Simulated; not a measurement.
# Re-Os-Os-Re stack of (100) layers: electron–phonon coupling and resistivity, part 3 of 5

The plan: relax Re-Os-Os-Re stack of (100) layers, check its phonons, and, if the lattice is stable, compute its Eliashberg function and ρ(T).

DFT PBEsol, scalar-relativistic, plane waves, PAW; PAW set soft_1.

So far. Step 5 (Phonons: q 2×2×1, k 6×6×1): Among the solved wavevectors the lowest mode, translations apart, is -136 cm⁻¹, imaginary. Step 6 (Lattice stability: q 3×3×1, k 9×9×1): Among the solved wavevectors the lowest mode, translations apart, is 61.5 cm⁻¹, so these are real on this k mesh. This mesh lacks the wavevector at which the coarser one was unstable.

### Step 7. Resistivity: q 3×3×1, k 9×9×1, scattering 12×12×1

Phonons, couplings and the Boltzmann equation in one run.

input.yaml

```yaml
crystal:
  lattice:
    - [2.6649285788, 0.0, 0.0]
    - [0.0, 2.6649285788, 0.0]
    - [0.0, 0.0, 35.2952772987]
  atoms:
    - { symbol: Re, position: [0.0, 0.0, 0.1563866118] }
    - { symbol: Os, position: [0.5, 0.5, 0.2088183787] }
    - { symbol: Os, position: [0.0, 0.0, 0.2656824974] }
    - { symbol: Re, position: [0.5, 0.5, 0.3181142643] }
  periodic: [true, true, false]
kpoints:
  mp_grid: { grid: [9, 9, 1] }
hamiltonian:
  xc: pbesol
  pseudopotentials: { kind: paw, paw: { folder: soft_1 }, xc_functional: pbe }
scf:
  occupations: { method: methfessel_paxton, width: 0.2 }
output:
  eigenvalues: true
phonons:
  method: dfpt
  qmesh: [3, 3, 1]
  temperatures: { t_max: 1000, t_step: 50 }
  qpath:
    path: [[0.0, 0.0, 0.0], [0.0, 0.5, 0.0], [0.5, 0.5, 0.0], [0.0, 0.0, 0.0]]
    npoints: 10
  electrical_resistivity:
    mesh: [12, 12, 1]
    temperatures: [20.0, 50.0, 77.0, 100.0, 150.0, 200.0, 300.0, 400.0, 600.0, 800.0]
  superconductivity: { mesh: [12, 12, 1] }
```

The run is started by

```console
> dft run input.yaml --threads 4 --pin off --max-ram 12288MiB --backend cpu --events-out ev --progress --plain --runs-dir out
```

Numbers of over 12 decimals in the logs are rounded to 6 here.

The log of the run:

```text
[...]
Crystal: 4 atoms, lattice volume = 250.662 Å³
Basis set: ecut = 420 eV, 4897 PW (Γ), exchange–correlation on 36×36×480 points (8 copies of the dense FFT grid, shifted against one another)
Bands: 38, of which v1, the nominal top of the filled ones, is band 31 counted from 1 (30 counted from 0)
Symmetry: 16 space group operations
k-points: 15 of 81 (irreducible under 8 space group operations)
[...]
SCF iter   1: F=—  HF=-43979.034708 eV  |F-HF|=—  |Δ(HF+E_count)|=         —  Δρ=3.25e-2  dr2=1.25e1  ethr=3.10e-3  ⟨swp⟩=16.2  Hψ=4438  notcnv=0
[...]
SCF iter  14: F=-43977.290197 eV  HF=-43977.290197 eV  |F-HF|=9.46e-11  |Δ(HF+E_count)|=  1.24e-10  S|Δr|=    0.00e0  Δρ=2.47e-8  dr2=4.58e-12  ethr=1.00e-12  ⟨swp⟩=18.9  Hψ=4710  notcnv=0
SCF 1 converged in 14 iterations: F = -43977.290197 eV  dr2 = 4.58e-12
[...]
k-points: 15 of 81
SCF iter   1: F=—  HF=-43979.034708 eV  |F-HF|=—  |Δ(HF+E_count)|=         —  Δρ=3.25e-2  dr2=1.25e1  ethr=3.10e-3  ⟨swp⟩=16.2  Hψ=4438  notcnv=0
[...]
SCF iter  14: F=-43977.290197 eV  HF=-43977.290197 eV  |F-HF|=1.31e-10  |Δ(HF+E_count)|=  1.38e-10  S|Δr|=    0.00e0  Δρ=2.44e-8  dr2=4.48e-12  ethr=1.00e-12  ⟨swp⟩=4.5  Hψ=1628  notcnv=0
SCF 2 converged in 14 iterations: F = -43977.290197 eV  dr2 = 4.48e-12
[...]
SCF converged after 14 iterations
[...]
Free energy (F): -43977.290197 eV
[...]
Internal energy: -43977.297297 eV  (E = F + TS)
E sigma→0 (E₀):  -43977.291972 eV
Entropy (-TS):   0.007100 eV (1.775 meV/atom)
Fermi energy:    -5.091157 eV
[...]
--- Band table (eV; the first three rows and the last of 15) ---
  k-point 0: bands = [... 27 lower, -6.3560, -5.8953, -5.8953, -5.5449, -5.0439, -4.3827, -3.6304, -3.2693, ... 3 higher]
  k-point 1: bands = [... 27 lower, -6.0920, -6.0608, -5.8822, -5.4945, -5.3109, -4.5749, -4.5433, -4.5224, ... 3 higher]
  k-point 2: bands = [... 27 lower, -6.9155, -6.6260, -6.2437, -5.5883, -5.3520, -4.9808, -4.9751, -4.2540, ... 3 higher]
  k-point 14: bands = [... 27 lower, -4.6135, -3.8493, -3.7341, -3.0382, -2.9488, -2.6388, -2.0819, -1.4474, ... 3 higher]
[...]
ASR residual: 2.099e-5 → 0.000e0 eV/Å²; symmetrization residual: 2.774e-7 eV/Å²
[...]
ASR residual per site (eV/Å²): 2.09e-5 1.06e-5 1.08e-5 2.10e-5
[...]
--- Phonons (arbitrary-q DFPT): 3 irreducible q on the 3×3×1 mesh ---
[...]
interpolated dispersion: 31 rows × 12 modes
[...]
--- Electrical resistivity: potentials and phonons of a 3×3×1 supercell ---
  scattering by harmonic phonons alone, with no dipole-dipole term; scattering by other electrons, impurities, surfaces and spin disorder is left out, and so is spin–orbit coupling
  the resistivity is that of a variational response, whose dependence on the energy is improved iteratively
  tensors lie in the sheet's plane, the Hall coefficient along its normal; that, the resistivity and the plasma energy are of the whole cell, vacuum included; the cell is 35.295 Å high
  at the Fermi level of each mesh (of a tensor half of its trace):
           mesh   spin    states/(eV spin)  plasma energy (eV)         λ      λ_tr    ħω_log (meV)
        12×12×1                     2.0785              4.0690    0.9189    0.9602          13.449
          6×6×1                     2.1264              4.6951    0.9526    1.0229          13.455
          3×3×1                     1.8727              5.3617    0.9815    1.0499          12.451
  resistivity on the deck's mesh, µΩ·cm:
     T (K)       trace/2  mesh converged            xx            yy            zz    lowest order   relaxation time
     20.00     1.2797e-1              no     1.2797e-1     1.2797e-1      0.0000e0       2.5746e-1         1.4615e-1
     50.00      4.0337e0              no      4.0337e0      4.0337e0      0.0000e0        5.2056e0          4.0809e0
     77.00      1.0839e1              no      1.0839e1      1.0839e1      0.0000e0        1.2221e1          1.0586e1
    100.00      1.7089e1              no      1.7089e1      1.7089e1      0.0000e0        1.8443e1          1.6506e1
    150.00      3.0286e1              no      3.0286e1      3.0286e1      0.0000e0        3.1775e1          2.9051e1
    200.00      4.3021e1              no      4.3021e1      4.3021e1      0.0000e0        4.4925e1          4.1241e1
    300.00      6.8275e1              no      6.8275e1      6.8275e1      0.0000e0        7.1352e1          6.5570e1
    400.00      9.3663e1              no      9.3663e1      9.3663e1      0.0000e0        9.8028e1          9.0127e1
    600.00      1.4374e2              no      1.4374e2      1.4374e2      0.0000e0        1.5062e2          1.3860e2
    800.00      1.9162e2              no      1.9162e2      1.9162e2      0.0000e0        2.0073e2          1.8481e2
  sheet resistance at 20 K: 0.3626 Ω
  mean free path at 20 K (of a tensor half of its trace): 1855 nm by what each carries, 1307 by the Fermi surface alone
  Hall coefficient in a weak field at 20 K (along the normal): 2.282e-10 m³/C (how far it moves between the two finest meshes is not known); by each state's relaxation time: 1.332e-10 m³/C; by a constant relaxation time: 1.688e-10 m³/C
  sheet resistance at 50 K: 11.43 Ω
[...]
sheet resistance at 77 K: 30.71 Ω
[...]
sheet resistance at 100 K: 48.42 Ω
[...]
sheet resistance at 150 K: 85.81 Ω
[...]
sheet resistance at 200 K: 121.9 Ω
[...]
sheet resistance at 300 K: 193.4 Ω
[...]
sheet resistance at 400 K: 265.4 Ω
[...]
sheet resistance at 600 K: 407.3 Ω
[...]
sheet resistance at 800 K: 542.9 Ω
[...]
the resistivity times a path that all electrons share, by the Fermi surface of the deck's mesh alone (half of the trace): 1.672e-15 Ω·m²
  not converged in the mesh (λ; λ_tr; the resistivity at 20 K by 24.33 %; the resistivity at 50 K by 20.37 %; the resistivity at 77 K by 20.58 %; the resistivity at 100 K by 20.16 %; the resistivity at 150 K by 19.06 %; the resistivity at 200 K by 18.02 %; the resistivity at 300 K by 17.50 %; the resistivity at 400 K by 17.47 %; the resistivity at 600 K by 17.52 %; the resistivity at 800 K by 16.80 %): between neighb [...]
  vibrations of 9 cells: unjudged by the run; compare a larger repeat
  the changes of the potential over all sites missed a rigid shift's by 0.43 % (the site terms' by 0.02 %)
--- Superconductivity: potentials and phonons of a 3×3×1 supercell ---
           mesh         λ    ħω_log (meV)  μ* declared at (meV)
        12×12×1    0.9189          13.449               15.017
          6×6×1    0.9526          13.455               14.944
          3×3×1    0.9815          12.451               14.174
  λ by the species' shares of the modes' patterns: Re 0.5134, Os 0.4055
  with the Fermi level up to 26.3 meV (the hardest mode) off, states and modes as they are: density of states 1.8406 to 2.0840 /eV of one spin and cell, λ 0.8540 to 0.9211
  transition temperature on the deck's mesh (K), isotropic and anisotropic, restricted to the Fermi surface (FSR) and over the full bandwidth (FBW), and the last with the density of states resolved in a narrower window:
        μ*   McMillan   Allen–Dynes      iso. FSR      iso. FBW    aniso. FSR    aniso. FBW  narrow window
      0.08     10.511        11.129        10.811        10.620        11.245        11.230         11.174
      0.10      9.476         9.984         9.561         9.404        10.020        10.021          9.973
      0.12      8.467         8.883         8.374         8.246         8.858         8.870          8.829
      0.13      7.974         8.349         7.805         7.690         8.302         8.317          8.280
      0.14      7.489         7.828         7.255         7.151         7.763         7.781          7.747
      0.16      6.549         6.823         6.210         6.125         6.739         6.759          6.732
      0.20      4.802         4.976         4.359         4.300         4.920         4.934          4.917
  isotope coefficients −∂ln Tc/∂ln M under μ* = 0.13, the force constants as they are, of the isotropic transitions restricted to the Fermi surface and over the full bandwidth: Re 0.269 and 0.264, Os 0.170 and 0.166
  gaps at the Fermi level over the full bandwidth under μ* = 0.1, 2.505 K: 1.171 to 2.177 meV
[...]
not converged in the mesh (λ, the transition temperature): between neighbouring meshes, the two finest first, λ moves by 3.67 % and 3.03 % and the anisotropic transition temperature over the full bandwidth at μ* = 0.13 by 6.69 % and 204.40 %; converged means that the two finest part by at most 2.00 % and 5.00 %
  vibrations of 9 cells: unjudged by the run; compare a larger repeat
[...]
```

Elapsed: 9 min, on 4 threads of Arm Neoverse V1, shared host; peak memory 3.2 GiB; 35 min of CPU time.

This step gave:

```
cell height                          : 35.30 Å
sheet resistance 300K                : 193.4 Ω/square, mean in the plane
resistivity at 300 K                 : 68.27 μΩ cm, mean of the axes, of the whole cell with its vacuum
coupling constant λ                  : 0.9189
density of states at the Fermi level : 2.078 states/eV a spin and cell
log mean phonon energy ħω_log        : 13.45 meV
transport coupling constant λ_tr     : 0.9602, 0.9602, 0 (xx, yy, zz)
Drude plasma energy                  : 4.069, 4.069, 0 eV (xx, yy, zz), of the whole cell with its vacuum
second-moment phonon energy ħω₂      : 15.02 meV
```

The Eliashberg function α²F has structure finer than the step of the table below, so its rows give means over 1 meV, whole bins alone (the curve runs from 0.103 to 26.2 meV). Peaks (meV: height): α²F 11.0: 0.545, 12.4: 0.774, 15.9: 0.856, 16.8: 1.08, 20.5: 0.549, 21.3: 0.531, 24.4: 0.400; α²F tr 11.0: 0.662, 12.4: 0.746, 15.9: 0.936, 16.8: 1.24, 18.4: 0.372, 21.3: 0.523, 24.4: 0.543.

The Eliashberg function α²F by phonon energy; means over each step:

| phonon energy (meV) | α²F | α²F tr |
| --- | --- | --- |
| 1 | 1.5e-4 | 1.0e-4 |
| 2 | 0.00102 | 6.8e-4 |
| 3 | 0.00340 | 0.00227 |
| 4 | 0.00997 | 0.00629 |
| 5 | 0.0151 | 0.00985 |
| 6 | 0.0219 | 0.0151 |
| 7 | 0.0345 | 0.0266 |
| 8 | 0.147 | 0.144 |
| 9 | 0.369 | 0.366 |
| 10 | 0.389 | 0.417 |
| 11 | 0.460 | 0.539 |
| 12 | 0.281 | 0.274 |
| 13 | 0.435 | 0.442 |
| 14 | 0.462 | 0.425 |
| 15 | 0.589 | 0.641 |
| 16 | 0.701 | 0.759 |
| 17 | 0.531 | 0.608 |
| 18 | 0.248 | 0.254 |
| 19 | 0.198 | 0.211 |
| 20 | 0.270 | 0.306 |
| 21 | 0.450 | 0.445 |
| 22 | 0.348 | 0.312 |
| 23 | 0.131 | 0.126 |
| 24 | 0.225 | 0.312 |
| 25 | 0.172 | 0.243 |

The self-energy step met imaginary modes, so this run fell back to plain Fourier phonons and is not comparable with runs that kept it. Some states were left unconverged by the eigensolver. By its own test the run is not converged in the mesh. λ = 0.919 and 193 Ω per square at 300 K. The run's own test puts 18 % between its two finest meshes on the component of the resistivity at 300 K that moves most, so it is not converged. A coarser mesh gave an imaginary mode at a wavevector that this mesh lacks.

(Part 3 of 5 ends here.)

[Logs are printed without paths, hosts, clocks, repeated set-up lines and the standing remarks that a program may print on its own settings, such as how far it seeks lower states.]

[Hosts, paths, dates, database ids (printed as entryN), source tags and the programs' standing remarks are cut or masked in the printed files.]
